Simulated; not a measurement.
# Bi monolayer: phonons and vibrational spectra, part 2 of 3

How does Bi monolayer vibrate, and is this structure a minimum?

DFT LDA, scalar-relativistic, plane waves, PAW.

So far: The starting structure; Relaxation.

### Step 3. Relaxing to small forces for the phonons

Phonons need a cell at rest on their own settings, so the relaxation is repeated with tight tolerances on forces and stress on the k mesh and occupations of the first response run.

The input, input.yaml:

```yaml
crystal:
  lattice:
    - [4.206414279, 0.0, 0.0]
    - [-2.1032071395, 3.6428616244, 0.0]
    - [0.0, 0.0, 27.26]
  atoms:
    - { symbol: Bi, position: [0.3333333333, 0.6666666667, 0.3983056464] }
    - { symbol: Bi, position: [0.6666666667, 0.3333333333, 0.3353700689] }
  periodic: [true, true, false]
kpoints:
  mp_grid: { grid: [9, 9, 1] }
hamiltonian:
  xc: lda
scf:
  occupations: { method: fixed }
output:
  forces: true
  stress: true
  eigenvalues: true
  write_density: true
  write_potential: true
  elf: true
  volumetric_format: npy
relax:
  adjacent_minimum: "off"
  f_tol: 0.001
  max_steps: 60
  cell: { stress_2d_tol: 0.002 }
```

On the command line:

```console
> dft run input.yaml --threads 8 --pin off --max-ram 14336MiB --backend cpu --events-out ev --progress --plain --runs-dir out
```

Numbers of over 12 decimals in the logs are rounded to 6 here.

The log of the run:

```text
[...]
Crystal: 2 atoms, lattice volume = 417.715 Å³
Basis set: ecut = 420 eV, 8041 PW (Γ)
Bands: 19, of which v1, the nominal top of the filled ones, is band 15 counted from 1 (14 counted from 0)
Symmetry: 12 space group operations
[...]
k-points: 12 of 81
[...]
k-point 11: bands = [... 11 lower, -14.7390, -7.8688, -6.5381, -6.5381, -3.1888, -1.2765, -1.2765, 1.7260]
--- Relaxed structure (1 steps of the walk, 1 accepted, 1 SCFs on fresh bases) ---
[...]
cell:  # Å, volume = 417.7155 Å³
    - [4.206414, 0.0, 0.0]
    - [-2.103207, 3.642862, 0.0]
    - [0.0, 0.0, 27.26]
  atoms:
    - { symbol: Bi, position: [0.333333, 0.666667, 0.398306] }
    - { symbol: Bi, position: [0.666667, 0.333333, 0.335370] }
[key lines of the parts left out:]
SCF converged after 6 iterations
Free energy (F): -24171.190106 eV
Fermi energy:    -4.277909 eV
P = ½ c Tr σ = 0.0011 N/m
```

The job ended after 2.6 s (8 threads of Arm Neoverse V2, shared host; peak memory 0.8 GiB; 18 s of CPU time).

Little changed from the start: no atom moved by 0.005 Å and no cell edge by 0.1 %.

ELF in the ac plane at fractional y = 0.333, with atoms of Bi within 0.2 Å of it. It is the smooth field of the valence electrons, not physical close to the nuclei.

Ten even steps from '0' (0.00) to '9' (0.62), each cell a mean:
```
00000000000000
00000000000000
00000000000000
00000000000000
00000000000000
00000000000000
00000000000000
00000000000000
00000000000000
00000000000000
00000000000000
00000000000000
23332100000001
67887531000124
66666665444456
65446665333566
52124787656788
20001479999985
00000012232210
00000000000000
00000000000000
00000000000000
00000000000000
00000000000000
```
Columns run along a (4.2 Å), rows up along c (27.3 Å). Atoms in or near the plane, at fractional coordinates: Bi at (0.67, 0.34).

Valence density in the ac plane at fractional y = 0.333, with atoms of Bi within 0.2 Å of it. It is the smooth field of the valence electrons, not physical close to the nuclei.

Values in e/Å³, 24 rows by 14 columns, each cell a mean:
```
0.0 0.0 0.0 0.0 0.0 0.0 0.0 0.0 0.0 0.0 0.0 0.0 0.0 0.0
0.0 0.0 0.0 0.0 0.0 0.0 0.0 0.0 0.0 0.0 0.0 0.0 0.0 0.0
0.0 0.0 0.0 0.0 0.0 0.0 0.0 0.0 0.0 0.0 0.0 0.0 0.0 0.0
0.0 0.0 0.0 0.0 0.0 0.0 0.0 0.0 0.0 0.0 0.0 0.0 0.0 0.0
0.0 0.0 0.0 0.0 0.0 0.0 0.0 0.0 0.0 0.0 0.0 0.0 0.0 0.0
0.0 0.0 0.0 0.0 0.0 0.0 0.0 0.0 0.0 0.0 0.0 0.0 0.0 0.0
0.0 0.0 0.0 0.0 0.0 0.0 0.0 0.0 0.0 0.0 0.0 0.0 0.0 0.0
0.0 0.0 0.0 0.0 0.0 0.0 0.0 0.0 0.0 0.0 0.0 0.0 0.0 0.0
0.0 0.0 0.0 0.0 0.0 0.0 0.0 0.0 0.0 0.0 0.0 0.0 0.0 0.0
0.0 0.0 0.0 0.0 0.0 0.0 0.0 0.0 0.0 0.0 0.0 0.0 0.0 0.0
0.0 0.0 0.0 0.0 0.0 0.0 0.0 0.0 0.0 0.0 0.0 0.0 0.0 0.0
0.0 0.0 0.0 0.0 0.0 0.0 0.0 0.0 0.0 0.0 0.0 0.0 0.0 0.0
0.0 0.0 0.0 0.0 0.0 0.0 0.0 0.0 0.0 0.0 0.0 0.0 0.0 0.0
0.1 0.1 0.1 0.1 0.1 0.1 0.0 0.0 0.0 0.0 0.0 0.0 0.0 0.1
0.2 0.2 0.3 0.3 0.2 0.2 0.2 0.2 0.2 0.2 0.2 0.2 0.2 0.2
0.2 0.1 0.1 0.1 0.2 0.3 0.6 2.1 3.8 5.0 4.3 2.6 0.9 0.4
0.1 0.0 0.0 0.0 0.1 0.2 0.4 1.2 2.3 3.0 2.6 1.5 0.6 0.2
0.0 0.0 0.0 0.0 0.0 0.0 0.0 0.0 0.1 0.1 0.1 0.1 0.0 0.0
0.0 0.0 0.0 0.0 0.0 0.0 0.0 0.0 0.0 0.0 0.0 0.0 0.0 0.0
0.0 0.0 0.0 0.0 0.0 0.0 0.0 0.0 0.0 0.0 0.0 0.0 0.0 0.0
0.0 0.0 0.0 0.0 0.0 0.0 0.0 0.0 0.0 0.0 0.0 0.0 0.0 0.0
0.0 0.0 0.0 0.0 0.0 0.0 0.0 0.0 0.0 0.0 0.0 0.0 0.0 0.0
0.0 0.0 0.0 0.0 0.0 0.0 0.0 0.0 0.0 0.0 0.0 0.0 0.0 0.0
0.0 0.0 0.0 0.0 0.0 0.0 0.0 0.0 0.0 0.0 0.0 0.0 0.0 0.0
```
Columns run along a (4.2 Å), rows up along c (27.3 Å). Atoms in or near the plane, at fractional coordinates: Bi at (0.67, 0.34).

Electrostatic potential energy in the ac plane at fractional y = 0.333, with atoms of Bi within 0.2 Å of it. With pseudopotentials it is smooth inside the atoms' cores, unlike the true potential.

Ten even steps from '_' (-17 eV) to '@' (0 eV), each cell a mean:
```
@@@@@@@@@@@@@@@@@@@@@@@@@@@@
@@@@@@@@@@@@@@@@@@@@@@@@@@@@
@@@@@@@@@@@@@@@@@@@@@@@@@@@@
@@@@@@@@@@@@@@@@@@@@@@@@@@@@
@@@@@@@@@@@@@@@@@@@@@@@@@@@@
@@@@@@@@@@@@@@@@@@@@@@@@@@@@
@@@@@@@@@@@@@@@@@@@@@@@@@@@@
@@@@@@@@@@@@@@@@@@@@@@@@@@@@
@@@@@@@@@@@@@@@@@@@@@@@@@@@@
@@@@@@@@@@@@@@@@@@@@@@@@@@@@
@@@@@@@@@@@@@@@@@@@@@@@@@@@@
@@@@@@@@@@@@@@@@@@@@@@@@@@@@
@@@@@@@@@@@@@@@@@@@@@@@@@@@@
%%%%##%%%%%%@@@@@@@@@@@@@@@@
**++++++**########****##%%##
##%%%%%%##++::__________..==
%%@@@@@@%%##==....____..--**
@@@@@@@@@@@@@@@@@@%%@@@@@@@@
@@@@@@@@@@@@@@@@@@@@@@@@@@@@
@@@@@@@@@@@@@@@@@@@@@@@@@@@@
@@@@@@@@@@@@@@@@@@@@@@@@@@@@
@@@@@@@@@@@@@@@@@@@@@@@@@@@@
@@@@@@@@@@@@@@@@@@@@@@@@@@@@
@@@@@@@@@@@@@@@@@@@@@@@@@@@@
```
Columns run along a (4.2 Å; values clipped at the 3rd and 97th percentile), rows up along c (27.3 Å). Atoms in or near the plane, at fractional coordinates: Bi at (0.67, 0.34).

The largest force component left is 0.087 meV/Å, within the tolerances set.

### Step 4. Modes at Γ

The zone centre comes first: it holds the modes that light can see, as far as symmetry allows. The response to a homogeneous field gives the Born charges and the dielectric tensor, and its change with displacement the Raman tensors.

input.yaml, the sections that differ from step 3:

```yaml
output:
  eigenvalues: true
phonons:
  method: dfpt
  dielectric: true
  raman: true
# crystal, kpoints, hamiltonian, scf: as in step 3
# relax: removed
```

The log of the run:

```text
Warning: phonons.dielectric: true without phonons.rigid_motions: the static dielectric tensor ε⁰ will be withheld (ε∞, Z* and the rows of modes are given); for a crystal or a slab, whose only rigid motions are the translations, set phonons.rigid_motions: translations
Warning: crystal.symmetry: narrowed to the stabiliser of the run's FFT grids — unitary ops 12 → 6. A phonons.method: dfpt run fills in the rows of the dynamical matrix that it does not solve by its symmetry operations, which is exact only for operations that map its FFT grids onto themselves: filled in by any other, the frequencies could depend on the order in which like atoms are typed, or, by more than the grids' own error, on where the crystal sits among the grids' points. Excluded: 6 operations. The run can therefore solve more perturbations, solve them on more k-points, or both, and cost more. [rest of the remark cut]
[...]
Crystal: 2 atoms, lattice volume = 417.715 Å³
Basis set: ecut = 420 eV, 8041 PW (Γ), exchange–correlation on 60×60×384 points (8 copies of the dense FFT grid, shifted against one another)
Bands: 19, of which v1, the nominal top of the filled ones, is band 15 counted from 1 (14 counted from 0)
Symmetry: 12 space group operations
k-points: 25 of 81 (irreducible under 2 space group operations, time reversal used)
[...]
SCF iter   1: F=—  HF=-24171.186796 eV  |F-HF|=—  |Δ(HF+E_count)|=         —  Δρ=1.28e-3  dr2=4.79e-3  ethr=1.77e-3  ⟨swp⟩=8.4  Hψ=2755  notcnv=0  defer=46
[...]
SCF iter   8: F=-24171.190060 eV  HF=-24171.190060 eV  |F-HF|=5.46e-11  |Δ(HF+E_count)|=   1.18e-9  Δρ=3.54e-8  dr2=6.99e-12  ethr=1.00e-12  ⟨swp⟩=26.7  Hψ=5478  notcnv=0
SCF 1 converged in 8 iterations: F = -24171.190060 eV  dr2 = 6.99e-12
[...]
NSCF: frozen V_eff on 2 k-points
DFPT response loops at Γ: preconditioner auto → none (the input reference at scf.mixing.eps_inf says where Resta's filter doesn't serve); β = 0.50; Broyden in place of MSR1
── the response to a field inside a basis, on 14×14×2 k-points: an SCF that follows is theirs, and a resumed run solves both again ──
Bands: 16, of which v1, the nominal top of the filled ones, is band 15 counted from 1 (14 counted from 0)
k-points: 105
[...]
Eigensolver: Dense (105 Hₖ)
SCF iter   1: F=—  HF=-24171.192055 eV  |F-HF|=—  |Δ(HF+E_count)|=         —  Δρ=7.51e-5  dr2=3.15e-5  ethr=1.00e-1
[...]
SCF iter   6: F=-24171.192046 eV  HF=-24171.192046 eV  |F-HF|=2.91e-10  |Δ(HF+E_count)|=   1.50e-9  Δρ=9.68e-8  dr2=5.87e-11  ethr=1.93e-12
SCF 1 converged in 6 iterations: F = -24171.192046 eV  dr2 = 5.87e-11
[...]
SCF converged after 8 iterations
Free energy (F): -24171.190060 eV
[...]
Internal energy: -24171.190060 eV  (E = F + TS)
E sigma→0 (E₀):  -24171.190060 eV
Fermi energy:    -4.277970 eV
[...]
--- Band table (eV; the first three rows and the last of 25) ---
  k-point 0: bands = [... 11 lower, -12.9192, -5.3668, -4.2780, -4.2780, -3.7078, -1.6517, -1.6517, -0.4379]
  k-point 1: bands = [... 11 lower, -12.9499, -5.5368, -5.3135, -4.5666, -2.8589, -2.0179, -1.4191, -0.2637]
  k-point 2: bands = [... 11 lower, -13.0983, -6.7867, -5.2983, -5.1158, -3.4040, -1.4854, -1.1033, 0.0321]
  k-point 24: bands = [... 11 lower, -13.7038, -7.1902, -7.1189, -5.5935, -2.3846, -2.3639, -1.0272, 0.9835]
--- Phonons (Γ-DFPT): 4 representative perturbations + reference, on 25 of 81 k-points (Σ response iterations 16) ---
  ASR residual: 6.748e-4 → 0.000e0 eV/Å²; symmetrization residual: 1.095e-4 eV/Å²
  The last average, over the group as it would stand without the narrowing to the FFT grids, took up to 1.776e-15 eV/Å² of the zone centre's force constants
  ASR residual per site (eV/Å²): 6.75e-4 6.75e-4
  Γ frequencies (cm⁻¹): 0.00 0.00 0.00 118.92 118.92 147.72
  ε∞ (high-frequency dielectric tensor):
        5.298917    -0.000000    -0.000000
       -0.000000     5.298917    -0.000000
       -0.000000    -0.000000     1.173790
  α∞ (the layer's polarisability for a field applied outside it; Å, Gaussian; ε∞ is over the cell's 27.260 Å):
        9.325564    -0.000000    -0.000000
       -0.000000     9.325564    -0.000000
       -0.000000    -0.000000     0.376999
  ε⁰ (static dielectric tensor): not given — the deck does not say what the cell's rigid motions are, and on a molecule in a box or a wire the rigid rotations would enter the sum over the modes at Γ. For a crystal or a slab, whose only rigid motions are the translations, set phonons.rigid_motions: translations.
  Born effective charges Z* (e; rows j = field, columns β = displacement):
    site 0:
         0.00000    0.00000    0.00000
         0.00000    0.00000    0.00000
        -0.00000    0.00000    0.00000
    site 1:
         0.00000   -0.00000    0.00000
        -0.00000    0.00000    0.00000
         0.00000   -0.00000    0.00000
  Z* charge neutrality: 1.044e-2 e pre-enforcement
  solved inside a basis spanned on kpoints, on 14×14×2 k-points transformed towards the longest dipole: ε∞ is read to err by 2.0e-2, Z* by 2.3e-2 e (field_mesh: kpoints solves on kpoints)
  Raman tensors (in the event stream and the table raman_tensors.tsv): an entry may err by 4.2e0 Å², one of the second-order susceptibility by 9.9e-19 pm/V (basis, points and sum rule); their sum over the sites missed zero by 2.842e-14 Å² ahead of its enforcement
  optical modes at Γ without the LO–TO term, one row a degenerate level:
      ω (cm⁻¹)  modes    IR ((D/Å)²/amu)  static Raman (Å⁴/amu)  depolarisation
        118.92      2             0.0000             23531.2199           0.750
        147.72      1             0.0000              6057.1721           0.123
```

Run time: 4.2 min. Hardware: 8 threads; peak memory 3.6 GiB.

Numbers from this step:

```
sum-rule residual before enforcement                    : 6.75e-4 eV/Å²
miss of the charge sum rule                             : 0.01044 e
estimated error of the dielectric tensor                : 0.02013
estimated error of the Born charges                     : 0.02283 e
point group                                             : -3m
highest optical mode at the zone centre (no LO-TO term) : 147.7 cm⁻¹
lowest optical zone-centre mode                         : 118.9 cm⁻¹
largest Born charge (third of the trace)                : 0 e
```

Patterns of degenerate modes are one choice out of their space. Modes at Γ:

```tsv
mode	frequency (cm⁻¹)	symmetry
1	0.0	acoustic
2	0.0	acoustic
3	0.0	acoustic
4	118.9	Eg
5	118.9	Eg
6	147.7	A1g
```

Displacements in mode 5 (118.9 cm⁻¹), the largest set to 1:
```
Bi1  1.00  0.00  0.00
Bi2 -1.00  0.00  0.00
```

Displacements in mode 6 (147.7 cm⁻¹), the largest set to 1:
```
Bi1  0.00  0.00  1.00
Bi2  0.00  0.00 -1.00
```

High-frequency dielectric tensor, averaged over the cell of height 27.3 Å or as lengthened by the program, vacuum included. Tensor:

```tsv
	x	y	z
x	5.299	0	0
y	0	5.299	0
z	0	0	1.174
```

The Born charge (rows field, columns displacement) vanishes on all sites.

Activity x (w_L - w)^4 (n + 1)/w, 532 nm, 300 K; the tensors are static ones, while 532 nm light lies above the computed direct gap, where resonance would change the heights. Raman lines, with heights relative to the strongest:

```tsv
position (cm⁻¹)	label	relative intensity
119	Eg	100
148	A1g	18
```

Before it was imposed, the acoustic sum rule was missed by 6.7e-4 eV/Å² and the charge sum rule by 0.010 e. Small misses are needed for a sound result but don't prove that mesh and cutoff are converged. The lowest optical mode is real, 119 cm⁻¹.

[end of part 2 of 3]

[Logs are printed without paths, hosts, clocks, repeated set-up lines and the standing remarks that a program may print on its own settings, such as how far it seeks lower states.]

[Hosts, paths, dates, database ids (printed as entryN), source tags and the programs' standing remarks are cut or masked in the printed files.]
